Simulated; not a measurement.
# KZnF3 (001), KF faces on Ag(100): work function and capacitance, part 2 of 2

Wanted: Δφ, ε and EOT of KZnF3 (001), KF faces on Ag(100).

Plane-wave DFT, PBE-D3(BJ), built-in PAW.

So far, work function, upper face (eV): step 2 (the bare metal) 4.24; step 3 (15 atoms, units 1) 3.05; step 6 (20 atoms, units 2) 3.07.

### 7. Atoms held, 20 atoms, units 2, field 0.1 V/Å

Input file input.yaml:

```yaml
crystal:
  lattice:
    - [4.05, 0.0, 0.0]
    - [0.0, 4.05, 0.0]
    - [0.0, 0.0, 35.9374263866]
  atoms:
    - { symbol: Ag, position: [0.0, 0.5, 0.2504352956] }
    - { symbol: Ag, position: [0.5, 0.0, 0.2504352956] }
    - { symbol: Ag, position: [0.0, 0.0, 0.3077889332] }
    - { symbol: Ag, position: [0.5, 0.5, 0.3077889332] }
    - { symbol: Ag, position: [0.0, 0.5, 0.3653512944] }
    - { symbol: Ag, position: [0.5, 0.0, 0.3653512944] }
    - { symbol: Ag, position: [0.0, 0.0, 0.4197918646] }
    - { symbol: Ag, position: [0.5, 0.5, 0.4249170463] }
    - { symbol: K, position: [0.0, 0.0, 0.5083281559] }
    - { symbol: F, position: [0.5, 0.5, 0.5031053007] }
    - { symbol: Zn, position: [0.5, 0.5, 0.5600329873] }
    - { symbol: F, position: [0.0, 0.5, 0.5613068055] }
    - { symbol: F, position: [0.5, 0.0, 0.5613068055] }
    - { symbol: K, position: [0.0, 0.0, 0.618081032] }
    - { symbol: F, position: [0.5, 0.5, 0.6181078491] }
    - { symbol: Zn, position: [0.5, 0.5, 0.6762107982] }
    - { symbol: F, position: [0.0, 0.5, 0.6751148702] }
    - { symbol: F, position: [0.5, 0.0, 0.6751148702] }
    - { symbol: K, position: [0.0, 0.0, 0.7288370216] }
    - { symbol: F, position: [0.5, 0.5, 0.7330758995] }
kpoints:
  mp_grid: { grid: [8, 8, 1] }
hamiltonian:
  xc: pbe
  dispersion: d3bj
scf:
  occupations: { method: fermi_dirac, width: 0.1 }
  convergence: { dr2_threshold: 1.0e-10 }
efield:
  axis: 3
  dipole_correction: true
  ramp_position: 0.97
  ramp_width: 0.06
  amplitude: 0.1
output:
  write_potential: true
  write_density: true
  volumetric_format: npy
```

On the command line:

```console
dft run input.yaml --threads 4 --pin off --max-ram 12288MiB --backend cpu --events-out ev --progress --plain --runs-dir out
```

Run time: 97 s. Hardware: 4 threads of Arm Neoverse V1, shared host; peak memory 2.7 GiB.

The dipole is 0.243 e·Å.

### 8. Atoms held, 20 atoms, units 2, field -0.1 V/Å

input.yaml: that of step 7 with these lines changed.

```diff
@@ -39,3 +39,3 @@
   ramp_width: 0.06
-  amplitude: 0.1
+  amplitude: -0.1
 output:
```

It took 1.8 min on 4 threads; peak memory 2.7 GiB; 7 min of CPU time.

The dipole is -0.0355 e·Å.

### 9. Film on the metal, relaxed, 25 atoms, units 3

System of this step: 3 units of KZnF3 (001), KF faces on Ag(100). The cell holds 25 atoms: 8 Ag, 4 K, 10 F and 3 Zn. Its edges and angles: a = 4.050 Å, b = 4.050 Å, c = 39.987 Å, α = 90.0°, β = 90.0°, γ = 90.0°. Regions: metal, 8 atoms (8 Ag); film, 17 atoms (4 K, 10 F and 3 Zn). Vacuum lies along c.

Input file input.yaml:

```yaml
crystal:
  lattice:
    - [4.05, 0.0, 0.0]
    - [0.0, 4.05, 0.0]
    - [0.0, 0.0, 39.9874263866]
  atoms:
    - { symbol: Ag, position: [0.0, 0.5, 0.2250707488] }
    - { symbol: Ag, position: [0.5, 0.0, 0.2250707488] }
    - { symbol: Ag, position: [0.0, 0.0, 0.2766155046] }
    - { symbol: Ag, position: [0.5, 0.5, 0.2766155046] }
    - { symbol: Ag, position: [0.0, 0.5, 0.3281602604] }
    - { symbol: Ag, position: [0.5, 0.0, 0.3281602604] }
    - { symbol: Ag, position: [0.0, 0.0, 0.3797050163] }
    - { symbol: Ag, position: [0.5, 0.5, 0.3797050163] }
[... 13 atom lines left out ...]
    - { symbol: F, position: [0.0, 0.5, 0.7242883327] }
    - { symbol: F, position: [0.5, 0.0, 0.7242883327] }
    - { symbol: K, position: [0.0, 0.0, 0.7749292512] }
    - { symbol: F, position: [0.5, 0.5, 0.7749292512] }
kpoints:
  mp_grid: { grid: [8, 8, 1] }
hamiltonian:
  xc: pbe
  dispersion: d3bj
scf:
  occupations: { method: fermi_dirac, width: 0.1 }
  convergence: { dr2_threshold: 1.0e-09 }
efield:
  axis: 3
  dipole_correction: true
  ramp_position: 0.97
  ramp_width: 0.06
relax:
  f_tol: 0.01
  max_steps: 90
  constraints: [{ sites: [0, 1, 2, 3] }]
output:
  write_potential: true
  write_density: true
  volumetric_format: npy
```

Wall time 12 min (4 threads); peak memory 3 GiB; 50 min of CPU time.

Relaxation path:

| step | energy less that of the first step (eV) | largest force component (eV/Å) |
| --- | --- | --- |
| 1 | 0.0000 | 0.4710 |
| 2 | -0.0469 | 0.4063 |
| 3 | -0.1085 | 0.2165 |
| 4 | -0.1455 | 0.0572 |
| 5 | -0.1656 | 0.0947 |
| 6 | -0.1775 | 0.1265 |
| 7 | -0.1847 | 0.0595 |
| 8 | -0.1865 | 0.0192 |
| 9 | -0.1865 | 0.0161 |
| 10 | -0.1866 | 0.0004 |

The run keeps the 8 symmetry operations that it works with, so distortions that break them were not tested.

The atoms that moved most (Å):

| atom | dx | dy | dz | length |
| --- | --- | --- | --- | --- |
| F10 | 0.000 | 0.000 | -0.762 | 0.762 |
| Zn11 | 0.000 | 0.000 | -0.744 | 0.744 |
| F13 | 0.000 | 0.000 | -0.691 | 0.691 |
| F12 | 0.000 | 0.000 | -0.691 | 0.691 |
| F15 | 0.000 | 0.000 | -0.682 | 0.682 |
| K24 | 0.000 | 0.000 | -0.672 | 0.672 |
| K14 | 0.000 | 0.000 | -0.656 | 0.656 |
| F17 | 0.000 | 0.000 | -0.639 | 0.639 |

Running mean over 2.061 and then 4.05 Å of the planar mean; the ramp of the sawtooth is left out. Table of electron's electrostatic potential energy less the Fermi level by z:

| z (Å) | electron's electrostatic potential energy less the Fermi level (eV) |
| --- | --- |
| 4 | 4.21 |
| 6 | 3.47 |
| 8 | -1.14 |
| 10 | -5.60 |
| 12 | -6.19 |
| 14 | -5.85 |
| 16 | -3.11 |
| 18 | -2.04 |
| 20 | -3.23 |
| 22 | -3.00 |
| 24 | -3.03 |
| 26 | -2.96 |
| 28 | -3.17 |
| 30 | -2.23 |
| 32 | 1.08 |
| 34 | 3.03 |
| 36 | 3.07 |

The relaxation took 10 steps and lowered the energy by 0.19 eV; the largest force on the free atoms ends at 4.1e-4 eV/Å.

By hand: a sheet of dipoles makes a step −p/(ε₀A) in the electron's potential. With e/ε₀ = 180.95 V·Å, p = 0.1040 e·Å and A = 16.40 Å², that is −180.95 × (0.1040) / 16.40 = -1.147 eV, and the two vacuum levels of the run differ by -1.148 eV.

The work function is now 3.07 eV, -1.17 eV from the bare metal.

### 10. Single point, 25 atoms, units 3, field 0.1 V/Å

Input file input.yaml:

```yaml
crystal:
  lattice:
    - [4.05, 0.0, 0.0]
    - [0.0, 4.05, 0.0]
    - [0.0, 0.0, 39.9874263866]
  atoms:
    - { symbol: Ag, position: [0.0, 0.5, 0.2250707488] }
    - { symbol: Ag, position: [0.5, 0.0, 0.2250707488] }
    - { symbol: Ag, position: [0.0, 0.0, 0.2766155046] }
    - { symbol: Ag, position: [0.5, 0.5, 0.2766155046] }
    - { symbol: Ag, position: [0.0, 0.5, 0.3283440022] }
    - { symbol: Ag, position: [0.5, 0.0, 0.3283440022] }
    - { symbol: Ag, position: [0.0, 0.0, 0.3772897828] }
    - { symbol: Ag, position: [0.5, 0.5, 0.3818896842] }
[... 13 atom lines left out ...]
    - { symbol: F, position: [0.0, 0.5, 0.7098465098] }
    - { symbol: F, position: [0.5, 0.0, 0.7098465098] }
    - { symbol: K, position: [0.0, 0.0, 0.7581206378] }
    - { symbol: F, position: [0.5, 0.5, 0.7620449014] }
kpoints:
  mp_grid: { grid: [8, 8, 1] }
hamiltonian:
  xc: pbe
  dispersion: d3bj
scf:
  occupations: { method: fermi_dirac, width: 0.1 }
  convergence: { dr2_threshold: 1.0e-10 }
efield:
  axis: 3
  dipole_correction: true
  ramp_position: 0.97
  ramp_width: 0.06
  amplitude: 0.1
output:
  write_potential: true
  write_density: true
  volumetric_format: npy
```

It took 2.4 min on 4 threads; peak memory 3.4 GiB; 9.6 min of CPU time.

The dipole is 0.265 e·Å.

### 11. Atoms held, 25 atoms, units 3, field -0.1 V/Å

input.yaml: that of step 10 with these lines changed.

```diff
@@ -44,3 +44,3 @@
   ramp_width: 0.06
-  amplitude: 0.1
+  amplitude: -0.1
 output:
```

Wall time 2.9 min (4 threads); peak memory 3.4 GiB.

The dipole is -0.0568 e·Å.

### 12. Work function against thickness

This step: plane-wave DFT, PBE-D3(BJ), built-in PAW; work function against the film's thickness.

The runs are now put side by side.

Work function, upper face against units of the film:

| units of the film | work function, upper face (eV) |
| --- | --- |
| 0.00 | 4.24 |
| 1.00 | 3.05 |
| 2.00 | 3.07 |
| 3.00 | 3.07 |

The dipole along the normal by units of the film:

| units of the film | dipole along the normal (e·Å) |
| --- | --- |
| 0.00 | 2.9e-4 |
| 1.00 | 0.106 |
| 2.00 | 0.104 |
| 3.00 | 0.104 |

### 13. The same run with other settings: crystal.symmetry = {"detect": false}

This step: plane-wave DFT, PBE-D3(BJ), built-in PAW.

System of this step: 1 unit of KZnF3 (001), KF faces on Ag(100). The cell holds 15 atoms: 8 Ag, 2 K, 4 F and 1 Zn. Its edges and angles: a = 4.050 Å, b = 4.050 Å, c = 31.887 Å, α = 90.0°, β = 90.0°, γ = 90.0°. Regions: metal, 8 atoms (8 Ag); film, 7 atoms (2 K, 4 F and 1 Zn). Vacuum lies along c.

A run with a changed input: it repeats the earlier run at 0.1 V/Å, 1 unit with crystal.symmetry to detect: false.

Input file input.yaml:

```yaml
crystal:
  lattice:
    - [4.05, 0.0, 0.0]
    - [0.0, 4.05, 0.0]
    - [0.0, 0.0, 31.8874263866]
  atoms:
    - { symbol: Ag, position: [0.0, 0.5, 0.2822429095] }
    - { symbol: Ag, position: [0.5, 0.0, 0.2822429095] }
    - { symbol: Ag, position: [0.0, 0.0, 0.346880993] }
    - { symbol: Ag, position: [0.5, 0.5, 0.346880993] }
    - { symbol: Ag, position: [0.0, 0.5, 0.4117683131] }
    - { symbol: Ag, position: [0.5, 0.0, 0.4117683131] }
    - { symbol: Ag, position: [0.0, 0.0, 0.473113837] }
    - { symbol: Ag, position: [0.5, 0.5, 0.479048704] }
    - { symbol: K, position: [0.0, 0.0, 0.5727479537] }
    - { symbol: F, position: [0.5, 0.5, 0.5678998131] }
    - { symbol: Zn, position: [0.5, 0.5, 0.6326296778] }
    - { symbol: F, position: [0.0, 0.5, 0.6328628875] }
    - { symbol: F, position: [0.5, 0.0, 0.6328628875] }
    - { symbol: K, position: [0.0, 0.0, 0.6936177602] }
    - { symbol: F, position: [0.5, 0.5, 0.6972679468] }
  symmetry: { detect: false }
kpoints:
  mp_grid: { grid: [8, 8, 1] }
hamiltonian:
  xc: pbe
  dispersion: d3bj
scf:
  occupations: { method: fermi_dirac, width: 0.1 }
  convergence: { dr2_threshold: 1.0e-10 }
efield:
  axis: 3
  dipole_correction: true
  ramp_position: 0.97
  ramp_width: 0.06
  amplitude: 0.1
output:
  write_potential: true
  write_density: true
  volumetric_format: npy
```

The job ended after 2.4 min (4 threads; peak memory 3 GiB; 9.6 min of CPU time).

This step gave:

```
energy at zero smearing : -70362.0714 eV
dipole along the normal : 0.2233 e·Å
```

| quantity | this run | earlier run | difference |
| --- | --- | --- | --- |
| dipole along the normal (e·Å) | 0.2233 | 0.2233 | 7.7e-10 |

The dipole moves by under 0.5 % or 5e-5 e·Å.

### 14. Varying the input

Another changed input: it repeats the earlier run at 0.1 V/Å, 1 unit with scf.eigensolver.kind to davidson, basis.precision to f64 and scf.mixing.preconditioner to none.

input.yaml: that of step 13 with these lines changed.

```diff
@@ -21,3 +21,2 @@
     - { symbol: F, position: [0.5, 0.5, 0.6972679468] }
-  symmetry: { detect: false }
 kpoints:
@@ -30,2 +29,4 @@
   convergence: { dr2_threshold: 1.0e-10 }
+  eigensolver: { kind: davidson }
+  mixing: { preconditioner: none }
 efield:
@@ -40 +41,3 @@
   volumetric_format: npy
+basis:
+  precision: f64
```

Elapsed: 3 min, on 4 threads; peak memory 2 GiB.

| quantity | this run | earlier run | difference |
| --- | --- | --- | --- |
| dipole along the normal (e·Å) | 0.2233 | 0.2233 | 1.5e-6 |

The dipole moves by under 0.5 % or 5e-5 e·Å. The run took 33 SCF cycles against 16.

### 15. What came out

| Quantity | Value |
| --- | --- |
| work function of the strained metal | 4.24 eV |
| work function with 1 unit | 3.05 eV |
| work function with 2 units | 3.07 eV |
| work function with 3 units | 3.07 eV |

**Reading.** The thickest film changes the work function by -1.17 eV, to 3.07 eV; no ε of the film was obtained. The change is set by the first layers and then levels off. A fall is what compression of the metal's electron tail, or electrons passing from film to metal, would give. In some field runs the program warns of electrons in the vacuum, so the response of those films is left out. Film thickness counts from the metal's top layer to the film's top atom, and the fit includes the thinnest film, which has no interior. The metal is strained by -0.98 % against its tabulated lattice to fit the film, and one registry was run.

[Logs are printed without paths, hosts, clocks, repeated set-up lines and the standing remarks that a program may print on its own settings, such as how far it seeks lower states.]

[Hosts, paths, dates, database ids (printed as entryN), source tags and the programs' standing remarks are cut or masked in the printed files.]

[Maps of the electrostatic potential energy from the program leave out the sawtooth potential of an applied field or a dipole correction, so their vacuum need not be flat; planar profiles and work functions include it.]
